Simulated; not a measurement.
**Gap series from Al(111) / 3.5 Å vacuum / Al(111)**

Aim: how fast does the conductance fall with the vacuum gap, starting from Al(111) / 3.5 Å vacuum / Al(111)?

Program: an electronic-structure code. Level of theory: plane-wave DFT, LDA, PAW files; density and current solved under bias between two reservoirs (Landauer), atoms on ideal sites. Results are calculated unless marked as measured.

## (1) Starting point

The cell holds 22 atoms: 22 Al. Cell: a = 2.862 Å, b = 2.862 Å, c = 64.242 Å, α = 90.0°, β = 90.0°, γ = 120.0°. It derives from Al. Regions: left lead, 11 atoms (11 Al); right lead, 11 atoms (11 Al). Vacuum lies along c.

## (2) The sweep at 3.5 Å

The density is solved on a 8×8 mesh with one point along the slab's normal, since vacuum closes the cell; the transmission takes a finer 18×18 mesh, because tunnelling weighs small parts of the zone. The current is taken at 300 K, and the energy step of 0.036 eV resolves that Fermi function; the density is filled with the wider smearing of 0.1 eV, which the coarser mesh needs. The outer part of each lead acts as a reservoir.

Input file input.yaml:

```yaml
crystal:
  lattice:
    - [2.862347037, 0.0, 0.0]
    - [-1.4311735185, 2.4788652485, 0.0]
    - [0.0, 0.0, 64.2419313834]
  atoms:
    - { symbol: Al, position: [0.0, 0.0, 0.1089631001] }
    - { symbol: Al, position: [0.3333333333, 0.6666666667, 0.1453427126] }
    - { symbol: Al, position: [0.6666666667, 0.3333333333, 0.1817223251] }
    - { symbol: Al, position: [0.0, 0.0, 0.2181019376] }
    - { symbol: Al, position: [0.3333333333, 0.6666666667, 0.2544815501] }
    - { symbol: Al, position: [0.6666666667, 0.3333333333, 0.2908611625] }
    - { symbol: Al, position: [0.0, 0.0, 0.327240775] }
    - { symbol: Al, position: [0.3333333333, 0.6666666667, 0.3636203875] }
    - { symbol: Al, position: [0.6666666667, 0.3333333333, 0.4] }
    - { symbol: Al, position: [0.0, 0.0, 0.4363796125] }
    - { symbol: Al, position: [0.3333333333, 0.6666666667, 0.472759225] }
    - { symbol: Al, position: [0.0, 0.0, 0.527240775] }
    - { symbol: Al, position: [0.3333333333, 0.6666666667, 0.5636203875] }
    - { symbol: Al, position: [0.6666666667, 0.3333333333, 0.6] }
    - { symbol: Al, position: [0.0, 0.0, 0.6363796125] }
    - { symbol: Al, position: [0.3333333333, 0.6666666667, 0.672759225] }
    - { symbol: Al, position: [0.6666666667, 0.3333333333, 0.7091388375] }
    - { symbol: Al, position: [0.0, 0.0, 0.7455184499] }
    - { symbol: Al, position: [0.3333333333, 0.6666666667, 0.7818980624] }
    - { symbol: Al, position: [0.6666666667, 0.3333333333, 0.8182776749] }
    - { symbol: Al, position: [0.0, 0.0, 0.8546572874] }
    - { symbol: Al, position: [0.3333333333, 0.6666666667, 0.8910368999] }
kpoints:
  mp_grid: { grid: [8, 8, 1] }
hamiltonian:
  xc: lda
scf:
  occupations: { method: fermi_dirac, width: 0.1 }
  max_iter: 80
output:
  current_voltage:
    leads: [[4, 5], [15, 16]]
    bias: [0.25, 0.5, 1.0]
    kmesh: [18, 18]
    de: 0.036
    electrode_ends: [10, 11]
  write_potential: true
  write_density: true
  volumetric_format: npy
  elf: true
```

Started as:

```console
$ dft run input.yaml --threads 8 --pin off --max-ram 14336MiB --backend cpu --events-out ev --progress --plain --runs-dir out
```

Numbers of over 12 decimals in the logs are rounded to 6 here.

What it wrote:

```text
Engine: dft, x86_64-unknown-linux-gnu
Pseudopotentials: kind: paw
Pseudopotential: Al, paw, valence charge 3, recommended cutoff 420 eV (normal), Al.paw
Functional definition: SPW92
  exchange = slater_x
  correlation = pw_c
Crystal: 22 atoms, lattice volume = 455.820 Å³
Basis set: ecut = 420 eV, 8939 PW (Γ)
Bands: 55, of which v1, the nominal top of the filled ones, is band 33 counted from 1 (32 counted from 0)
Symmetry: 12 space group operations
Space group: P-3m1 (ITA 164), of the structure as read, at distance tolerance 7.7e-5 Å
k-points: 10 of 64
Non-local potential: Al, projectors of the file, l = 0: 2, l = 1: 2, l = 2: 1
PAW form: soft (Blöchl's): semilocal exchange-correlation on the pseudo side does not see the compensation charge
PAW frozen core: Al, regenerated for the run's functional, and the local potential with it (the file was generated under x = pbe(κ = 0.804, μ = 0.219515), c = pbe(β = 0.066725))
PAW one-centre angular grid: Al, 110 points (default); XC on 64 Gauss nodes
Initial density: superposition of atomic densities (neutral atoms: chi_scale 0, normalization atom), corrected by the library's trained network
Initial wavefunctions: pseudopotential atomic-orbital guess
Functional: x = slater, c = lda
SCF iter   1: F=—  HF=-11281.791757 eV  |F-HF|=—  |Δ(HF+E_count)|=         —  Δρ=3.40e-3  dr2=7.07e-1  ethr=1.77e-3  ⟨swp⟩=13.9  Hψ=3846  notcnv=0  defer=15
preconditioner: auto → LDOS  [metal: Δε(μ)=0.011 eV  Ē_g=7.053 eV  σ=0.100 eV  W_gap=0.03  n_scr=40 (ndim 8)  ℏωp=14.1 eV  f_vac=0.150  D(μ)=9.15/eV (n_scr^D=38)  β→1.0]
SCF iter   2: F=—  HF=-11281.756592 eV  |F-HF|=—  |Δ(HF+E_count)|=   3.52e-2  Δρ=7.74e-4  dr2=5.91e-3  ethr=1.07e-3  ⟨swp⟩=2.0  Hψ=670  notcnv=0  defer=33
SCF iter   3: F=—  HF=-11281.757482 eV  |F-HF|=—  |Δ(HF+E_count)|=   8.90e-4  Δρ=2.21e-4  dr2=1.00e-3  ethr=8.96e-6  ⟨swp⟩=2.3  Hψ=894  notcnv=0  defer=34
SCF iter   4: F=—  HF=-11281.757379 eV  |F-HF|=—  |Δ(HF+E_count)|=   1.02e-4  Δρ=5.90e-5  dr2=8.93e-5  ethr=1.52e-6  ⟨swp⟩=1.6  Hψ=716  notcnv=0  defer=34
SCF iter   5: F=—  HF=-11281.757421 eV  |F-HF|=—  |Δ(HF+E_count)|=   4.14e-5  Δρ=1.53e-5  dr2=3.46e-6  ethr=1.35e-7  ⟨swp⟩=2.6  Hψ=775  notcnv=0  defer=34
SCF iter   6: F=—  HF=-11281.757422 eV  |F-HF|=—  |Δ(HF+E_count)|=   9.74e-7  Δρ=3.25e-6  dr2=1.55e-7  ethr=5.24e-9  ⟨swp⟩=2.5  Hψ=847  notcnv=0  defer=34
SCF iter   7: F=-11281.757422 eV  HF=-11281.757422 eV  |F-HF|=1.15e-8  |Δ(HF+E_count)|=   1.23e-8  Δρ=8.82e-7  dr2=1.52e-8  ethr=1.52e-10  ⟨swp⟩=25.2  Hψ=3208  notcnv=0
SCF 1 converged in 7 iterations: F = -11281.757422 eV  dr2 = 1.52e-8
  greatest PAW one-centre occupation: 0.475 electrons in one spin orbital (limit 2), on the Al atom at site 21 (counted from 0), in its partial waves of l = 0
bias +0 V, iteration  1: dr2 2.50e-1 eV, mean Fermi level 5.2935 eV
bias +0 V, iteration  2: dr2 5.23e-4 eV, mean Fermi level 5.2914 eV
bias +0 V, iteration  3: dr2 5.68e-5 eV, mean Fermi level 5.2911 eV
bias +0 V, iteration  4: dr2 2.63e-6 eV, mean Fermi level 5.2912 eV
bias +0 V, iteration  5: dr2 3.35e-7 eV, mean Fermi level 5.2911 eV
bias +0 V, iteration  6: dr2 7.90e-9 eV, mean Fermi level 5.2912 eV
bias +0.25 V, iteration  1: dr2 1.41e1 eV, mean Fermi level 5.2941 eV
bias +0.25 V, iteration  2: dr2 6.42e-1 eV, mean Fermi level 5.2932 eV
bias +0.25 V, iteration  3: dr2 3.88e-3 eV, mean Fermi level 5.2924 eV
bias +0.25 V, iteration  4: dr2 4.93e-6 eV, mean Fermi level 5.2928 eV
bias +0.25 V, iteration  5: dr2 6.18e-6 eV, mean Fermi level 5.2928 eV
bias +0.25 V, iteration  6: dr2 1.64e-6 eV, mean Fermi level 5.2928 eV
bias +0.25 V, iteration  7: dr2 1.95e-7 eV, mean Fermi level 5.2929 eV
bias +0.25 V, iteration  8: dr2 5.65e-9 eV, mean Fermi level 5.2929 eV
bias +0.5 V, iteration  1: dr2 4.80e-3 eV, mean Fermi level 5.2947 eV
bias +0.5 V, iteration  2: dr2 2.38e-4 eV, mean Fermi level 5.2948 eV
bias +0.5 V, iteration  3: dr2 6.77e-6 eV, mean Fermi level 5.2948 eV
bias +0.5 V, iteration  4: dr2 4.17e-7 eV, mean Fermi level 5.2949 eV
bias +0.5 V, iteration  5: dr2 6.54e-8 eV, mean Fermi level 5.2949 eV
bias +1 V, iteration  1: dr2 1.25e-1 eV, mean Fermi level 5.3024 eV
bias +1 V, iteration  2: dr2 9.15e-3 eV, mean Fermi level 5.2992 eV
bias +1 V, iteration  3: dr2 9.42e-5 eV, mean Fermi level 5.2978 eV
bias +1 V, iteration  4: dr2 5.56e-6 eV, mean Fermi level 5.2976 eV
bias +1 V, iteration  5: dr2 5.62e-7 eV, mean Fermi level 5.2976 eV
bias +1 V, iteration  6: dr2 6.54e-8 eV, mean Fermi level 5.2976 eV
transmission: 103 of 999 steps passed
transmission: 211 of 999 steps passed
[...]
transmission: 999 of 999 steps passed
WARN: The output density's exchange-correlation potential varies sharply where the density is thin. Do not read a vacuum level from v_tot or v_xc, or from such a field of the output density. On a cell that repeats whose density bears no net charge and no dipole along the vacuum's axis use v_es (v_loc + v_h of the components); under efield.dipole_correction with no amplitude use v_es + v_field, which holds any externa [...]
SCF converged after 7 iterations
Free energy (F): -11281.757422 eV
Harris-Foulkes:  -11281.757422 eV  (|F-HF|=1.15e-8)
Internal energy: -11281.459871 eV  (E = F + TS)
E sigma→0 (E₀):  -11281.608646 eV
Entropy (-TS):   -0.297551 eV (-13.525 meV/atom)
Fermi energy:    5.280484 eV
--- Per-component energies (eV) ---
  E_band       = 68.830405
  E_kinetic    = 494.011582
  E_local      = -17682.795553  (includes V_loc(G=0)·N_el)
  E_nonlocal   = 241.259422
  E_hartree    = 8870.662238
  E_xc         = -860.356014
  E_vxc        = -638.070289  (∫ρ·V_xc dr)
  E_paw        = -9750.629261  (= ΣΔE_a)
  E_vpaw       = -86.896647  (= ΣTr[D̂ρ^β])
  E_aug_tail   = -0.000088  (compensation charges beyond the density's cutoff)
  E_ewald      = 7405.162039
  E_core_change = 1.225764  (= ΣΔE_core)
  E_smearing   = -0.297551  (= −TS)
  E_closure    = 0.000000  (closes the sum)
  Σ components = -11281.757422   (vs F -11281.757422, Δ=0.00e0)
--- Band table (eV; the first three rows and the last of 10) ---
  k-point 0: bands = [... 29 lower, 5.2608, 6.1130, 6.6104, 7.4286, 7.9349, 8.6215, 9.1016, 9.4356, ... 18 higher]
  k-point 1: bands = [... 29 lower, 5.5999, 6.4482, 6.9409, 7.7541, 8.2560, 8.9459, 9.4192, 9.7693, ... 18 higher]
  k-point 2: bands = [... 29 lower, 6.4508, 7.0026, 7.1952, 7.4473, 7.5827, 7.7751, 7.7834, 7.8911, ... 18 higher]
  k-point 9: bands = [... 29 lower, 4.0934, 4.1528, 4.2298, 4.2404, 4.2591, 4.4645, 4.4705, 4.6295, ... 18 higher]
--- Current–voltage curve ---
  leads      : [4, 5] from 7.00 to 30.37 and [15, 16] from 33.87 to 57.24 Å, reservoirs outside 21.87 and 42.37
  electrodes : end at 30.37 and 33.87 Å
  density    : 93 bands, filled at a thermal energy of 1.000e-1 eV; current at 300 K
  bias (V)   current (A)   every other point   every other energy   edges, levels   drop (V)   electrons moved   misfit (meV)   iterations
        +0      0.0000e0            0.0000e0             0.0000e0        0.0000e0     +0.000            0.00e0           15.2   6
     +0.25     1.1907e-5           1.1800e-5            1.1906e-5       1.4141e-7     +0.131           3.25e-3           17.9   8
      +0.5     2.3593e-5           2.3452e-5            2.3598e-5       2.0840e-9     +0.265           6.51e-3           26.5   5
        +1     4.8059e-5           4.7477e-5            4.8061e-5      4.9713e-10     +0.558           1.32e-2           43.3   6
  At 0 V the conductance is 4.8054e-5 S, 6.7726e14 S/m².
```

Elapsed: 77 s, on 8 threads of Intel Xeon Platinum 8488C (Sapphire Rapids), shared host; peak memory 2.4 GiB; 7.9 min of CPU time.

The column dr2 measures how far the density is from self-consistency, as an energy; F and HF (Harris–Foulkes) agree once it is small.

This step gave:

```
free energy                               : -11281.7574 eV
energy at zero smearing                   : -11281.6086 eV
Fermi energy                              : 5.280 eV
conductance at 0 V                        : 6.77e14 S/m²
conductance at 0 V per cell               : 0.6202 G₀
current at 0.25 V                         : 1.19e-5 A
voltage drop at 0.25 V                    : 0.1308 V
current at 0.5 V                          : 2.36e-5 A
voltage drop at 0.5 V                     : 0.2650 V
current at 1 V                            : 4.81e-5 A
voltage drop at 1 V                       : 0.5580 V
cell area                                 : 7.095 Å²
I/V at the lowest positive bias, per cell : 0.6147 G₀
```

Cell area 7.095 Å². The current through one cell, I by bias:

```csv
bias (V),"current through one cell, I (μA)"
0.000,0
0.250,11.9
0.500,23.6
1.000,48.1
```

Curves for up to five of the biases; the window between the two Fermi levels is ±V/2. Transmission per spin, zone mean against energy, zero at the mean Fermi level; read off at these points:

```csv
energy (eV),0 V,0.25 V,0.5 V,1 V
-0.792,-,-,-,0.581
-0.720,-,-,-,0.564
-0.648,-,-,-,0.582
-0.612,-,-,-,0.589
-0.540,-,-,0.625,0.579
-0.468,-,-,0.622,0.597
-0.396,-,0.621,0.605,0.611
-0.360,-,0.645,0.628,0.615
-0.288,0.622,0.618,0.617,0.613
-0.216,0.614,0.607,0.608,0.631
-0.180,0.626,0.639,0.599,0.623
-0.144,0.616,0.605,0.597,0.613
-0.108,0.616,0.597,0.595,0.606
-0.036,0.610,0.603,0.597,0.600
0.000,0.620,0.616,0.604,0.601
0.036,0.632,0.624,0.607,0.602
0.108,0.640,0.630,0.610,0.608
0.144,0.646,0.630,0.620,0.620
0.216,0.629,0.632,0.633,0.620
0.288,0.656,0.650,0.641,0.640
0.360,-,0.672,0.664,0.651
0.396,-,0.684,0.681,0.653
0.468,-,-,0.695,0.651
0.540,-,-,0.706,0.677
0.612,-,-,-,0.675
0.648,-,-,-,0.670
0.720,-,-,-,0.714
0.792,-,-,-,0.724
```

The open channels of the leads at 0 V, zone mean by energy, zero at the Fermi level:

```csv
energy (eV),channels left,channels right
-0.288,1.28,1.28
-0.252,1.32,1.32
-0.216,1.39,1.39
-0.180,1.35,1.35
-0.144,1.35,1.35
-0.108,1.39,1.39
-0.072,1.35,1.35
-0.036,1.35,1.35
0.000,1.34,1.34
0.036,1.37,1.37
0.072,1.37,1.37
0.108,1.37,1.37
0.144,1.37,1.37
0.180,1.34,1.34
0.216,1.37,1.37
0.252,1.43,1.43
0.288,1.43,1.43
```

Table of Hartree potential energy less that at 0 V, planar mean by z:

```csv
z (Å),0.25 V (eV),0.5 V (eV),1 V (eV)
2,0.0350,0.0704,0.172
4,0.0803,0.162,0.362
6,0.119,0.234,0.483
8,0.124,0.245,0.495
10,0.120,0.237,0.477
12,0.116,0.228,0.458
14,0.108,0.210,0.421
16,0.0969,0.191,0.382
18,0.0858,0.172,0.347
20,0.0770,0.153,0.302
22,0.0708,0.146,0.300
24,0.0698,0.145,0.300
26,0.0642,0.132,0.266
28,0.0588,0.120,0.242
30,0.0633,0.127,0.251
32,0.0117,0.0229,0.0380
34,-0.0583,-0.115,-0.246
36,-0.0487,-0.0954,-0.206
38,-0.0537,-0.104,-0.219
40,-0.0580,-0.113,-0.248
42,-0.0590,-0.117,-0.254
44,-0.0720,-0.146,-0.307
46,-0.0753,-0.150,-0.311
48,-0.0932,-0.186,-0.387
50,-0.105,-0.209,-0.428
52,-0.114,-0.227,-0.463
54,-0.119,-0.239,-0.488
56,-0.122,-0.243,-0.489
58,-0.124,-0.248,-0.504
60,-0.104,-0.214,-0.423
62,-0.0617,-0.127,-0.239
64,-0.0161,-0.0335,-0.0445
```

Electrostatic potential energy in the ca plane at fractional y = 0.667, with atoms of Al within 0.2 Å of it. With pseudopotentials it is smooth inside the atoms' cores, unlike the true potential.

Ten even steps from '0' (-12 eV) to '9' (10 eV), each cell a mean:
```
57752136887677875214676312578777789999999999
57752136887778875214676312578777789999999999
67764457764236776445787544677533578999999999
78877678730001677767888767775100058999999999
89988888611520478888898888873044027899999999
89988888611530478888998888872044027899999999
88887778730001677777888777874000047999999999
67865457763125776446787545777422478999999999
```
Columns run along c (16.0 Å, from fractional 0.72 to 0.97 of the cell; values clipped at the 3rd and 97th percentile), rows up along a (2.9 Å). Atoms in or near the plane, at fractional coordinates: Al at (0.78, 0.33), Al at (0.89, 0.33).

ELF in the ca plane at fractional y = 0.667, with atoms of Al within 0.2 Å of it. It is the smooth field of the valence electrons, not physical close to the nuclei.

Ten even steps from '0' (0.00) to '9' (0.73), each cell a mean:
```
88887776667886667778888877766689986310000000
88887776667886667778888877766689985310000000
76678887677777777887767888777779997420000000
64457887774236878876445788887523698631000000
43346777861214888875334578887222289631000000
43346777861213888765323577887223289641000000
54457887873126878876445688888412698631000000
76678887777777778887667788877778997421000000
```
Columns run along c (16.0 Å, from fractional 0.72 to 0.97 of the cell), rows up along a (2.9 Å). Atoms in or near the plane, at fractional coordinates: Al at (0.78, 0.33), Al at (0.89, 0.33).

Valence density in the ca plane at fractional y = 0.667, with atoms of Al within 0.2 Å of it. It is the smooth field of the valence electrons, not physical close to the nuclei.

Values in e/Å³, 5 rows by 16 columns, each cell a mean:
```
0.20 0.21 0.19 0.17 0.19 0.17 0.21 0.21 0.21 0.19 0.17 0.19 0.07 0.01 0.00 0.00
0.18 0.20 0.20 0.19 0.20 0.18 0.21 0.18 0.20 0.20 0.19 0.20 0.08 0.01 0.00 0.00
0.14 0.17 0.19 0.18 0.12 0.20 0.19 0.14 0.16 0.19 0.18 0.12 0.10 0.01 0.00 0.00
0.13 0.16 0.19 0.17 0.10 0.20 0.18 0.13 0.15 0.19 0.17 0.09 0.10 0.01 0.00 0.00
0.17 0.19 0.20 0.19 0.19 0.19 0.21 0.17 0.19 0.20 0.19 0.18 0.09 0.01 0.00 0.00
```
Columns run along c (16.0 Å, from fractional 0.72 to 0.97 of the cell), rows up along a (2.9 Å). Atoms in or near the plane, at fractional coordinates: Al at (0.78, 0.33), Al at (0.89, 0.33).

I/V at 0.25 V is 0.6147 G0 per cell.

By hand: at 1 V the transmission averages 0.620 per spin between −V/2 and V/2, so I ≈ G0 T V = 7.748×10⁻⁵ S × 0.620 × 1 V = 4.8e-5 A, against 4.8e-5 A from the program's sum.

## (3) Gap of 4.5 Å, plane to plane

The electrodes are moved to 4.5 Å; the physical settings stay.

The cell differs from the one that the last finished run ended in (c 64.242 → 65.242 Å).

Input file input.yaml:

```yaml
crystal:
  lattice:
    - [2.862347037, 0.0, 0.0]
    - [-1.4311735185, 2.4788652485, 0.0]
    - [0.0, 0.0, 65.2419313834]
  atoms:
    - { symbol: Al, position: [0.0, 0.0, 0.107292961] }
    - { symbol: Al, position: [0.3333333333, 0.6666666667, 0.1431149626] }
    - { symbol: Al, position: [0.6666666667, 0.3333333333, 0.1789369642] }
    - { symbol: Al, position: [0.0, 0.0, 0.2147589658] }
    - { symbol: Al, position: [0.3333333333, 0.6666666667, 0.2505809673] }
    - { symbol: Al, position: [0.6666666667, 0.3333333333, 0.2864029689] }
    - { symbol: Al, position: [0.0, 0.0, 0.3222249705] }
    - { symbol: Al, position: [0.3333333333, 0.6666666667, 0.3580469721] }
    - { symbol: Al, position: [0.6666666667, 0.3333333333, 0.3938689737] }
    - { symbol: Al, position: [0.0, 0.0, 0.4296909752] }
    - { symbol: Al, position: [0.3333333333, 0.6666666667, 0.4655129768] }
    - { symbol: Al, position: [0.0, 0.0, 0.5344870232] }
    - { symbol: Al, position: [0.3333333333, 0.6666666667, 0.5703090248] }
    - { symbol: Al, position: [0.6666666667, 0.3333333333, 0.6061310263] }
    - { symbol: Al, position: [0.0, 0.0, 0.6419530279] }
    - { symbol: Al, position: [0.3333333333, 0.6666666667, 0.6777750295] }
    - { symbol: Al, position: [0.6666666667, 0.3333333333, 0.7135970311] }
    - { symbol: Al, position: [0.0, 0.0, 0.7494190327] }
    - { symbol: Al, position: [0.3333333333, 0.6666666667, 0.7852410342] }
    - { symbol: Al, position: [0.6666666667, 0.3333333333, 0.8210630358] }
    - { symbol: Al, position: [0.0, 0.0, 0.8568850374] }
    - { symbol: Al, position: [0.3333333333, 0.6666666667, 0.892707039] }
kpoints:
  mp_grid: { grid: [8, 8, 1] }
hamiltonian:
  xc: lda
scf:
  occupations: { method: fermi_dirac, width: 0.1 }
  max_iter: 80
output:
  current_voltage:
    leads: [[4, 5], [15, 16]]
    bias: [0.25, 0.5, 1.0]
    kmesh: [18, 18]
    de: 0.036
    electrode_ends: [10, 11]
  write_potential: true
  write_density: true
  volumetric_format: npy
```

What it wrote:

```text
[...]
Crystal: 22 atoms, lattice volume = 462.916 Å³
Basis set: ecut = 420 eV, 9075 PW (Γ)
Bands: 55, of which v1, the nominal top of the filled ones, is band 33 counted from 1 (32 counted from 0)
Symmetry: 12 space group operations
[...]
k-points: 10 of 64
[...]
--- Current–voltage curve ---
[...]
electrodes : end at 30.37 and 34.87 Å
  density    : 95 bands, filled at a thermal energy of 1.000e-1 eV; current at 300 K
[...]
+0.5     6.8124e-6           6.6191e-6            6.8132e-6      1.5625e-10     +0.440           8.86e-3           14.7   5
        +1     1.3951e-5           1.3836e-5            1.3963e-5       3.1660e-8     +0.891           1.77e-2           18.5   6
  At 0 V the conductance is 1.3501e-5 S, 1.9029e14 S/m².
[key lines of the parts left out:]
SCF converged after 7 iterations
Free energy (F): -11281.521690 eV
Fermi energy:    5.126751 eV
```

It took 79 s on 8 threads; peak memory 2.4 GiB; 8.2 min of CPU time.

This step gave:

```yaml
free_energy: -11281.5217 eV
energy_at_zero_smearing: -11281.3702 eV
fermi_energy: 5.127 eV
conductance_at_0_v: 1.90e14 S/m²
conductance_at_0_v_per_cell: 0.1743 G₀
current_at_0p25_v: 3.35e-6 A
voltage_drop_at_0p25_v: 0.2191 V
current_at_0p5_v: 6.81e-6 A
voltage_drop_at_0p5_v: 0.4400 V
current_at_1_v: 1.40e-5 A
voltage_drop_at_1_v: 0.8907 V
i_v_at_the_lowest_positive_bias_per_cell: 0.1732 G₀
```

Cell area 7.095 Å². Current through one cell, I against bias:

```csv
bias (V),"current through one cell, I (μA)"
0.000,0
0.250,3.35
0.500,6.81
1.000,14.0
```

I/V at 0.25 V is 0.1732 G0 per cell, against 0.6147 at 3.5 Å.

(Part 1 of 2 ends here.)

[Logs are printed without paths, hosts, clocks, repeated set-up lines and the standing remarks that a program may print on its own settings, such as how far it seeks lower states.]

[Hosts, paths, dates, database ids (printed as entryN), source tags and the programs' standing remarks are cut or masked in the printed files.]
